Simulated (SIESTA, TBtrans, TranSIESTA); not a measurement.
# Transport through Cu(111) with the stacking steps - - -, part 2 of 3

Which level of theory is enough for the transmission of Cu(111) with the stacking steps - - -? The current runs along the third cell vector; the first and last atoms are layers of the leads.

SIESTA 5.4.2, TranSIESTA 5.4.2 and TBtrans 5.4.2; PBE, numerical atomic orbitals (DZP), PseudoDojo norm-conserving files converted to PSML; other levels are named step by step (the session's first sound run).

So far. Step 2 (One principal layer of the lead): SIESTA lists orbital radii in bohr. The longest on the lead's atoms, 6.29 bohr, is 3.33 Å, so two such orbitals overlap up to 6.66 Å; the nearest atoms of layers two apart are 8.54 Å apart. The projectors of the pseudopotentials let the Hamiltonian reach a little farther than the overlap. Step 3 (The junction at zero bias, case PBE, DZP): The open region is not held to a fixed charge; it ends 2.8e-4 electron under neutrality, which is small.

In doubt: a PseudoDojo file used here is known to give poor structures and forces (steps 4, 5, 6, 7, 8), which bears on pressures, cells, forces and phonons.

### Step 4. Transmission at zero bias, case PBE, DZP

This step: PBE, numerical atomic orbitals (DZP), PseudoDojo norm-conserving files converted to PSML; open system by non-equilibrium Green functions (TBtrans 5.4.2).

T(E) comes from the Green function of the saved Hamiltonian with both leads attached, energy by energy.

Contents of TBT.fdf:

```
TS.Voltage 0 eV
%block TBT.k
  20 0 0 0.0
  0 20 0 0.0
  0 0 1 0.0
%endblock TBT.k
%block TBT.Contour.line
  from -1.02 eV to 1.02 eV
  delta 0.04 eV
  method mid-rule
%endblock TBT.Contour.line
TBT.T.Bulk true
TBT.DOS.Gf true
TBT.T.Eig 0
TBT.Elecs.Eta 0.0001 eV
%include DEV.fdf
```

On the command line:

```bash
OMP_NUM_THREADS=1 mpirun -n 4 tbtrans TBT.fdf > dzp.tbt0.out
```

Log:

```text
[set-up: chosen lines alone; mixer, timer, moment and ruler lines and repeats of a warning are left out throughout]
                           *  WELCOME TO TBtrans  *
reinit: Reading from file TBT.fdf
reinit: System Label: DEV
tbt: Number of transport k-points = 202
tbt: Electronic temperature (reference)             =  300.0000 K
tbt: No applied bias
tbt:           >> Electrodes <<
tbt: >> Left
tbt:   Chemical shift                               =    0.000000 eV
tbt:   Electronic temperature                       =  300.000000 K
tbt:   Electrode self-energy imaginary Eta          =  0.1000E-03 eV
tbt: >> Right
tbt:   Chemical shift                               =    0.000000 eV
tbt:   Electronic temperature                       =  300.000000 K
tbt:   Electrode self-energy imaginary Eta          =  0.1000E-03 eV
ts:              >> TBtrans contour <<
 Left principal cell is perfect!
 Right principal cell is perfect!
Region (9): [A]-device
  [ 4 -- 12 ]
  [ 1 -- 3 ]
  [ 4 -- 6 ]
  [ 13 -- 15 ]
  [ 10 -- 12 ]
Region (4): [TRI] device region
tbt: [memory] sum of electrode and sparse: 4.856 MB
tbt: Estimated file size of DEV.TBT.nc: 11.329 MB
[...]
Currents (ensure entire Fermi function window):
Left -> Right, V [V] / I [A]:  0.00000     V /  0.00000     A
Left -> Right, V [V] / P [W]:  0.00000     V /  0.00000     W
```

Elapsed: 52 s, on 4 MPI ranks of Intel Xeon Platinum 8488C (Sapphire Rapids), shared host; peak memory 0.21 GiB.

This step gave:

| Property | Result |
| --- | --- |
| transmission at the Fermi level | 0.7633 |
| open channels of the lead | 0.8022 |
| conductance | 0.7653 G₀ |
| conductance per area | 1.03e15 S/m² |

One spin. Transmission against energy, zero at the Fermi level:

```csv
energy (eV),transmission
-1.000,0.566
-0.920,0.607
-0.880,0.629
-0.800,0.650
-0.720,0.650
-0.640,0.652
-0.600,0.653
-0.520,0.644
-0.440,0.659
-0.360,0.683
-0.320,0.702
-0.240,0.783
-0.200,0.792
-0.160,0.789
-0.120,0.784
-0.040,0.764
0.000,0.763
0.040,0.763
0.120,0.765
0.160,0.753
0.240,0.760
0.320,0.765
0.360,0.767
0.440,0.772
0.520,0.788
0.600,0.850
0.640,0.836
0.720,0.839
0.800,0.840
0.880,0.840
0.920,0.839
1.000,0.825
```

At the mean Fermi level; k in fractions of b1, b2. Transmission by k, the first 40 of 202 rows:

```csv
k1,k2,weight,t
-0.45,1.74e-17,0.005,0.834
-0.4,3.68e-18,0.005,0.9995
-0.35,-1.00e-17,0.005,0.9999
-0.3,1.25e-17,0.005,0.9996
-0.25,1.56e-17,0.005,0.9996
-0.2,1.84e-18,0.005,0.9999
-0.15,6.27e-18,0.005,0.9999
-0.1,9.21e-19,0.005,0.9956
-0.05,4.61e-19,0.005,5.94e-11
0,0,0.0025,1.06e-11
0.5,-3.11e-17,0.0025,0.6622
-0.45,0.05,0.005,0.612
-0.4,0.05,0.005,0.9999
-0.35,0.05,0.005,0.9999
-0.3,0.05,0.005,0.9996
-0.25,0.05,0.005,0.9994
-0.2,0.05,0.005,0.9996
-0.15,0.05,0.005,0.9999
-0.1,0.05,0.005,0.9997
-0.05,0.05,0.005,1.09e-7
0,0.05,0.005,5.94e-11
0.05,0.05,0.005,5.94e-11
0.1,0.05,0.005,1.09e-7
0.15,0.05,0.005,0.9997
0.2,0.05,0.005,0.9999
0.25,0.05,0.005,0.9996
0.3,0.05,0.005,0.9994
0.35,0.05,0.005,0.9996
0.4,0.05,0.005,0.9999
0.45,0.05,0.005,0.9999
0.5,0.05,0.005,0.6128
-0.45,0.1,0.005,0.04179
-0.4,0.1,0.005,0.7631
-0.35,0.1,0.005,0.9999
-0.3,0.1,0.005,0.9995
-0.25,0.1,0.005,0.9986
-0.2,0.1,0.005,0.9988
-0.15,0.1,0.005,0.9996
-0.1,0.1,0.005,0.9999
-0.05,0.1,0.005,0.9997
```

Mulliken DOS an atom, one spin over height of the atomic layer and energy from the Fermi level.

Ten even steps from '_' (0.110 states/eV) to '@' (0.262 states/eV), each cell a mean:
```
__..______________
..................
..::..::::..::....
::--------------::
++**************++
..................
__________________
__________________
__________________
..................
..::........::::..
::::::::::::::::::
--====++++==------
**##@@%%%%@@##**++
----==----==------
....::....::..::..
..................
::::::::::::::::::
::--::----::----::
++++++****++++++==
@@@@@@@@@@@@%%@@@@
----++----++------
```
Columns: height of the atomic layer (Å) from 7.36 to 24.2; rows upwards: energy from the Fermi level (eV) from -1 to 1.

One spin. Table of open channels of the lead by energy, zero at the Fermi level:

energy (eV), open channels of the lead and a bar from the least value:
```
   -1.000      0.617 
   -0.920      0.652 ####
   -0.800      0.682 #######
   -0.720      0.712 ###########
   -0.600      0.712 ###########
   -0.520      0.697 #########
   -0.440      0.727 #############
   -0.320      0.757 ################
   -0.240      0.802 #####################
   -0.160      0.802 #####################
   -0.040      0.802 #####################
    0.000      0.802 #####################
    0.040      0.802 #####################
    0.160      0.787 ####################
    0.240      0.787 ####################
    0.320      0.787 ####################
    0.440      0.817 #######################
    0.520      0.817 #######################
    0.600      0.877 ##############################
    0.720      0.847 ###########################
    0.800      0.847 ###########################
    0.920      0.847 ###########################
    1.000      0.832 #########################
```

One spin; device region. Density of states, device against energy, zero at the Fermi level; read off at these points:

```csv
energy (eV),"density of states, device (states/eV)"
-1.000,1.42
-0.960,1.50
-0.880,2.61
-0.840,2.26
-0.800,1.75
-0.720,1.44
-0.680,1.37
-0.640,1.31
-0.560,1.33
-0.520,1.15
-0.440,1.23
-0.400,1.22
-0.360,1.21
-0.280,1.89
-0.240,2.39
-0.200,1.80
-0.120,1.49
-0.080,1.43
-0.040,1.32
0.000,1.29
0.040,1.25
0.080,1.23
0.120,1.23
0.200,1.10
0.240,1.08
0.280,1.06
0.360,1.02
0.400,1.00
0.440,1.16
0.520,1.20
0.560,1.18
0.600,2.37
0.640,1.67
0.680,1.45
0.720,1.35
0.800,1.24
0.840,1.20
0.880,1.18
0.960,1.09
1.000,1.07
```

The conductance is 0.765 G0. By hand: With G0 = 2e²/h = 77.48 µS, G = 0.765 × 77.48 µS = 59.3 µS, a resistance of 16.9 kΩ a cell. Per area that is a resistance of 9.7e-4 Ω µm², or 0.0445 fΩ m² once the contact resistance of the lead's 0.8022 channels (thermal mean) is taken off.

### Step 5. Self-consistent junction, 0 V, case basis DZ

This step: PBE, numerical atomic orbitals (DZ), PseudoDojo norm-conserving files converted to PSML; open system by non-equilibrium Green functions (TranSIESTA 5.4.2).

Changed here: basis DZ. A smaller basis is cheaper as a rule and a larger one more complete; the conductance shows what that is worth. The electrode was run again at this level first.

Contents of DEV.fdf:

```
SystemLabel DEV
NumberOfAtoms 15
NumberOfSpecies 1
%block ChemicalSpeciesLabel
  1 29 Cu
%endblock ChemicalSpeciesLabel
LatticeConstant 1.0 Ang
%block LatticeVectors
  2.573869 0.000000 0.000000
  1.286934 2.229036 0.000000
  0.000000 0.000000 31.523325
%endblock LatticeVectors
AtomicCoordinatesFormat Ang
%block AtomicCoordinatesAndAtomicSpecies
  0.000000 0.000000 1.050777 1
  1.286934 0.743012 3.152332 1
  2.573869 1.486024 5.253887 1
  0.000000 0.000000 7.355442 1
  1.286934 0.743012 9.456997 1
  2.573869 1.486024 11.558552 1
  1.286934 0.743012 13.660107 1
  0.000000 0.000000 15.761662 1
  2.573869 1.486024 17.863217 1
  0.000000 0.000000 19.964772 1
  1.286934 0.743012 22.066327 1
  2.573869 1.486024 24.167882 1
  0.000000 0.000000 26.269437 1
  1.286934 0.743012 28.370992 1
  2.573869 1.486024 30.472547 1
%endblock AtomicCoordinatesAndAtomicSpecies
XC.Functional GGA
XC.Authors PBE
PAO.BasisSize DZ
PAO.EnergyShift 0.01 Ry
PAO.SplitNorm 0.15
Mesh.Cutoff 300 Ry
ElectronicTemperature 300 K
Spin non-polarized
MaxSCFIterations 200
SCF.MustConverge true
SCF.DM.Tolerance 0.002
SCF.H.Tolerance 0.03 eV
TS.SCF.DM.Tolerance 0.0001
TS.SCF.H.Tolerance 2.205e-04 Ry
SCF.Mixer.Method Pulay
SCF.Mixer.Weight 0.05
SCF.Mixer.History 10
WriteMullikenPop 1
%block kgrid.MonkhorstPack
  10 0 0 0.0
  0 10 0 0.0
  0 0 2 0.0
%endblock kgrid.MonkhorstPack
%block TS.Elecs
  Left
  Right
%endblock TS.Elecs
%block TS.Elec.Left
  HS ELEC.TSHS
  DM-init bulk
  chemical-potential Left
  semi-inf-direction -A3
  electrode-position 1
  bulk true
  Eta 0.0001 eV
  Out-of-core true
  tbt.Out-of-core false
%endblock TS.Elec.Left
%block TS.Elec.Right
  HS ELEC.TSHS
  DM-init bulk
  chemical-potential Right
  semi-inf-direction +A3
  electrode-position end -1
  bulk true
  Eta 0.0001 eV
  Out-of-core true
  tbt.Out-of-core false
%endblock TS.Elec.Right
%block TS.ChemPots
  Left
  Right
%endblock TS.ChemPots
%block TS.ChemPot.Left
  mu V/2
  contour.eq
    begin
      C-Left
      T-Left
    end
%endblock TS.ChemPot.Left
%block TS.Contour.C-Left
  part circle
  from -130.0 eV + V/2 to -10 kT + V/2
  points 40
  method g-legendre
%endblock TS.Contour.C-Left
%block TS.Contour.T-Left
  part tail
  from prev to inf
  points 10
  method g-fermi
%endblock TS.Contour.T-Left
%block TS.ChemPot.Right
  mu -V/2
  contour.eq
    begin
      C-Right
      T-Right
    end
%endblock TS.ChemPot.Right
%block TS.Contour.C-Right
  part circle
  from -130.0 eV - V/2 to -10 kT - V/2
  points 40
  method g-legendre
%endblock TS.Contour.C-Right
%block TS.Contour.T-Right
  part tail
  from prev to inf
  points 10
  method g-fermi
%endblock TS.Contour.T-Right
TS.Elecs.Neglect.Principal true
TS.Contours.Eq.Pole 2.5 eV
%block TS.Contours.nEq
  neq
%endblock TS.Contours.nEq
%block TS.Contour.nEq.neq
  part line
  from -|V|/2 - 5 kT to |V|/2 + 5 kT
  delta 0.02 eV
  method mid-rule
%endblock TS.Contour.nEq.neq
Diag.ParallelOverK true
SaveElectrostaticPotential true
DM.UseSaveDM true
SolutionMethod transiesta
TS.Voltage 0 eV
TS.SCF.dQ.Converge false
TS.Contours.nEq.Eta 0.005 eV
```

On the command line:

```bash
OMP_NUM_THREADS=1 mpirun -n 4 siesta DEV.fdf > dz.scf0.out
```

Log:

```text
[...]
initatomlists: Number of atoms, orbitals, and projectors:     15   240   270
siesta: k-grid: Number of k-points = 116
ts: Voltage                                         =    0.0000 Volts
Attempting to read DM, EDM from TSDE file... Failed...
Attempting to read DM from file... Failed...
InitMesh: MESH = 24 x 24 x 360 = 207360
[...]
iscf     Eharris(eV)        E_KS(eV)     FreeEng(eV)     dDmax    Ef(eV) dHmax(eV)
[...]
ts-scf:   11   -86168.317436   -86168.309943   -86168.309943  0.004557 -1.141972  0.162983
[...]
ts-scf:   13   -86168.309428   -86168.309703   -86168.309703  0.000220 -1.141972  0.001105
ts-q:   171.468    57.464    -0.467    57.464    -0.467 -0.251E-02
ts-scf:   14   -86168.309807   -86168.309755   -86168.309755  0.000035 -1.141972  0.001070
[...]
SCF Convergence by DM+H criterion
max |DM_out - DM_in|         :     0.0000346035
max |H_out - H_in|      (eV) :     0.0010695622
     Q(TS) - Q(dev)          :    -0.0025095579
SCF cycle converged after 14 iterations
Total charge                  [Q]  :    284.99749
Excess charge                [dQ]  : -2.50956E-03
siesta:         Total =  -77352.148976
siesta:         Fermi =      -1.141972
Job completed
```

Wall time 68 s (4 MPI ranks); peak memory 0.75 GiB.

The open region is not held to a fixed charge; it ends 0.0025 electron under neutrality, which is small.

### Step 6. Transmission at zero bias, case basis DZ

This step: PBE, numerical atomic orbitals (DZ), PseudoDojo norm-conserving files converted to PSML; open system by non-equilibrium Green functions (TBtrans 5.4.2).

TBT.fdf is that of step 4.

On the command line:

```bash
OMP_NUM_THREADS=1 mpirun -n 4 tbtrans TBT.fdf > dz.tbt0.out
```

Log:

```text
[set-up: chosen lines alone; mixer, timer, moment and ruler lines and repeats of a warning are left out throughout]
                           *  WELCOME TO TBtrans  *
reinit: Reading from file TBT.fdf
reinit: System Label: DEV
tbt: Number of transport k-points = 202
tbt: Electronic temperature (reference)             =  300.0000 K
tbt: No applied bias
tbt:           >> Electrodes <<
tbt: >> Left
tbt:   Chemical shift                               =    0.000000 eV
tbt:   Electronic temperature                       =  300.000000 K
[...]
tbt:   Electronic temperature                       =  300.000000 K
tbt:   Electrode self-energy imaginary Eta          =  0.1000E-03 eV
ts:              >> TBtrans contour <<
 Left principal cell is perfect!
 Right principal cell is perfect!
Region (9): [A]-device
  [ 4 -- 12 ]
  [ 1 -- 3 ]
  [ 4 -- 6 ]
  [ 13 -- 15 ]
  [ 10 -- 12 ]
Region (4): [TRI] device region
tbt: [memory] sum of electrode and sparse: 2.328 MB
tbt: Estimated file size of DEV.TBT.nc: 9.560 MB
[...]
Currents (ensure entire Fermi function window):
Left -> Right, V [V] / I [A]:  0.00000     V /  0.00000     A
Left -> Right, V [V] / P [W]:  0.00000     V /  0.00000     W
```

Wall time 34 s (4 MPI ranks); peak memory 0.19 GiB.

One spin. The transmission by energy, zero at the Fermi level:

```csv
energy (eV),transmission
-1.000,0.656
-0.920,0.658
-0.880,0.658
-0.800,0.660
-0.720,0.661
-0.640,0.669
-0.600,0.676
-0.520,0.711
-0.440,0.750
-0.360,0.750
-0.320,0.749
-0.240,0.779
-0.160,0.779
-0.120,0.780
-0.040,0.780
0.000,0.780
0.040,0.780
0.120,0.780
0.160,0.781
0.240,0.809
0.320,0.831
0.360,0.845
0.440,0.867
0.520,0.870
0.600,0.868
0.640,0.867
0.720,0.895
0.800,0.895
0.880,0.894
0.920,0.894
1.000,0.894
```

The conductance is 0.780 G0, 1.9 % over that of the case PBE, DZP. Per area that is a resistance of 9.5e-4 Ω µm².

### Step 7. The junction at zero bias, case basis TZP, energy shift 0.002 Ry

This step: PBE, numerical atomic orbitals (TZP), PseudoDojo norm-conserving files converted to PSML; open system by non-equilibrium Green functions (TranSIESTA 5.4.2).

Changed here: basis TZP, energy shift 0.002 Ry. A smaller basis is cheaper as a rule and a larger one more complete; the conductance shows what that is worth. The electrode was run again at this level first.

Changes to DEV.fdf since step 5:

```diff
@@ -32,4 +32,4 @@
 XC.Authors PBE
-PAO.BasisSize DZ
-PAO.EnergyShift 0.01 Ry
+PAO.BasisSize TZP
+PAO.EnergyShift 0.002 Ry
 PAO.SplitNorm 0.15
```

On the command line:

```bash
OMP_NUM_THREADS=1 mpirun -n 4 siesta DEV.fdf > long.scf0.out
```

Log:

```text
[...]
initatomlists: Number of atoms, orbitals, and projectors:     15   375   270
siesta: k-grid: Number of k-points = 116
ts: Voltage                                         =    0.0000 Volts
Attempting to read DM, EDM from TSDE file... Failed...
Attempting to read DM from file... Failed...
InitMesh: MESH = 24 x 24 x 360 = 207360
[...]
iscf     Eharris(eV)        E_KS(eV)     FreeEng(eV)     dDmax    Ef(eV) dHmax(eV)
[...]
ts-scf:   23   -86122.163858   -86122.154111   -86122.154111  0.000338 -3.825599  0.011830
[...]
ts-scf:   25   -86122.150625   -86122.149951   -86122.149951  0.000102 -3.825599  0.002293
ts-q:   170.575    56.576     0.425    56.576     0.425  0.404E-03
ts-scf:   26   -86122.150372   -86122.150161   -86122.150161  0.000042 -3.825599  0.002252
[...]
SCF Convergence by DM+H criterion
max |DM_out - DM_in|         :     0.0000417530
max |H_out - H_in|      (eV) :     0.0022520161
     Q(TS) - Q(dev)          :     0.0004037313
SCF cycle converged after 26 iterations
Total charge                  [Q]  :    285.00040
Excess charge                [dQ]  :  4.03731E-04
siesta:         Total =  -77387.866066
siesta:         Fermi =      -3.825599
Job completed
```

Run time: 7.1 min. Hardware: 4 MPI ranks; peak memory 1.2 GiB.

The open region is not held to a fixed charge; it ends 4.0e-4 electron over neutrality, which is small.

### Step 8. T(E) at 0 V, case basis TZP, energy shift 0.002 Ry

This step: PBE, numerical atomic orbitals (TZP), PseudoDojo norm-conserving files converted to PSML; open system by non-equilibrium Green functions (TBtrans 5.4.2).

TBT.fdf is that of step 6.

On the command line:

```bash
OMP_NUM_THREADS=1 mpirun -n 4 tbtrans TBT.fdf > long.tbt0.out
```

Log:

```text
[set-up: chosen lines alone; mixer, timer, moment and ruler lines and repeats of a warning are left out throughout]
                           *  WELCOME TO TBtrans  *
reinit: Reading from file TBT.fdf
reinit: System Label: DEV
tbt: Number of transport k-points = 202
tbt: Electronic temperature (reference)             =  300.0000 K
tbt: No applied bias
tbt:           >> Electrodes <<
tbt: >> Left
tbt:   Chemical shift                               =    0.000000 eV
tbt:   Electronic temperature                       =  300.000000 K
[...]
Overlap          :  S(59,12834)|@R=2 =   0.00
 Right principal cell is extending out with 96 elements:
    Atom 1 connects with atom 3
    Orbital 9 connects with orbital 59
    Hamiltonian value: |H(9,23684)|@R=-2 =  0.411E-05 eV
    Overlap          :  S(9,23684)|@R=-2 =   0.00
Region (9): [A]-device
  [ 4 -- 12 ]
  [ 1 -- 3 ]
  [ 4 -- 7 ]
  [ 13 -- 15 ]
  [ 9 -- 12 ]
Region (3): [TRI] device region
tbt: [memory] sum of electrode and sparse: 14.437 MB
tbt: Estimated file size of DEV.TBT.nc: 14.868 MB
[...]
Currents (ensure entire Fermi function window):
Left -> Right, V [V] / I [A]:  0.00000     V /  0.00000     A
Left -> Right, V [V] / P [W]:  0.00000     V /  0.00000     W
```

The job ended after 1.8 min (4 MPI ranks; peak memory 0.25 GiB).

One spin. The transmission by energy, zero at the Fermi level:

energy (eV), transmission and a bar from the least value:
```
   -1.000      0.567 
   -0.920      0.618 #####
   -0.800      0.651 ########
   -0.720      0.653 #########
   -0.600      0.657 #########
   -0.520      0.661 #########
   -0.440      0.657 #########
   -0.320      0.698 #############
   -0.240      0.788 ######################
   -0.200      0.793 #######################
   -0.160      0.793 ######################
   -0.040      0.786 ######################
    0.000      0.782 #####################
    0.040      0.769 ####################
    0.160      0.772 ####################
    0.240      0.763 ###################
    0.320      0.769 ####################
    0.440      0.773 #####################
    0.520      0.793 ######################
    0.600      0.866 ##############################
    0.640      0.869 ##############################
    0.720      0.841 ###########################
    0.800      0.842 ###########################
    0.920      0.844 ############################
    1.000      0.830 ##########################
```

The conductance is 0.780 G0, 1.9 % over that of the case PBE, DZP. Per area that is a resistance of 9.5e-4 Ω µm².

### Step 9. Self-consistent junction, 0 V, case functional LDA

This step: LDA, numerical atomic orbitals (DZP), PseudoDojo norm-conserving files converted to PSML; open system by non-equilibrium Green functions (TranSIESTA 5.4.2).

Changed here: functional LDA. The functional moves the levels of the channel against the Fermi level. The electrode was run again at this level first.

Changes to DEV.fdf since step 7:

```diff
@@ -30,6 +30,6 @@
 %endblock AtomicCoordinatesAndAtomicSpecies
-XC.Functional GGA
-XC.Authors PBE
-PAO.BasisSize TZP
-PAO.EnergyShift 0.002 Ry
+XC.Functional LDA
+XC.Authors PW92
+PAO.BasisSize DZP
+PAO.EnergyShift 0.01 Ry
 PAO.SplitNorm 0.15
```

On the command line:

```bash
OMP_NUM_THREADS=1 mpirun -n 4 siesta DEV.fdf > lda.scf0.out
```

Log:

```text
[...]
initatomlists: Number of atoms, orbitals, and projectors:     15   285   270
siesta: k-grid: Number of k-points = 116
ts: Voltage                                         =    0.0000 Volts
Attempting to read DM, EDM from TSDE file... Failed...
Attempting to read DM from file... Failed...
InitMesh: MESH = 24 x 24 x 360 = 207360
[...]
iscf     Eharris(eV)        E_KS(eV)     FreeEng(eV)     dDmax    Ef(eV) dHmax(eV)
[...]
ts-scf:   11   -85991.521860   -85991.456699   -85991.456699  0.001086 -3.023956  0.065217
[...]
ts-scf:   13   -85991.419361   -85991.433689   -85991.433689  0.000324 -3.023956  0.002215
ts-q:   170.757    56.757     0.243    56.757     0.243 -0.537E-03
ts-scf:   14   -85991.435586   -85991.434643   -85991.434643  0.000016 -3.023956  0.002497
[...]
SCF Convergence by DM+H criterion
max |DM_out - DM_in|         :     0.0000159564
max |H_out - H_in|      (eV) :     0.0024967733
     Q(TS) - Q(dev)          :    -0.0005366613
SCF cycle converged after 14 iterations
Total charge                  [Q]  :    284.99946
Excess charge                [dQ]  : -5.36661E-04
siesta:         Total =  -77312.955568
siesta:         Fermi =      -3.023956
Job completed
```

The job ended after 2.2 min (4 MPI ranks; peak memory 0.86 GiB).

The open region is not held to a fixed charge; it ends 5.4e-4 electron under neutrality, which is small.

(Continued in part 3 of 3.)

[Logs are printed without paths, hosts, clocks, repeated set-up lines and the standing remarks that a program may print on its own settings, such as how far it seeks lower states.]

[Hosts, paths, dates, database ids (printed as entryN), source tags and the programs' standing remarks are cut or masked in the printed files.]

[The hand estimate by Mott's formula is printed only where it lies within 25 % of the full integral.]
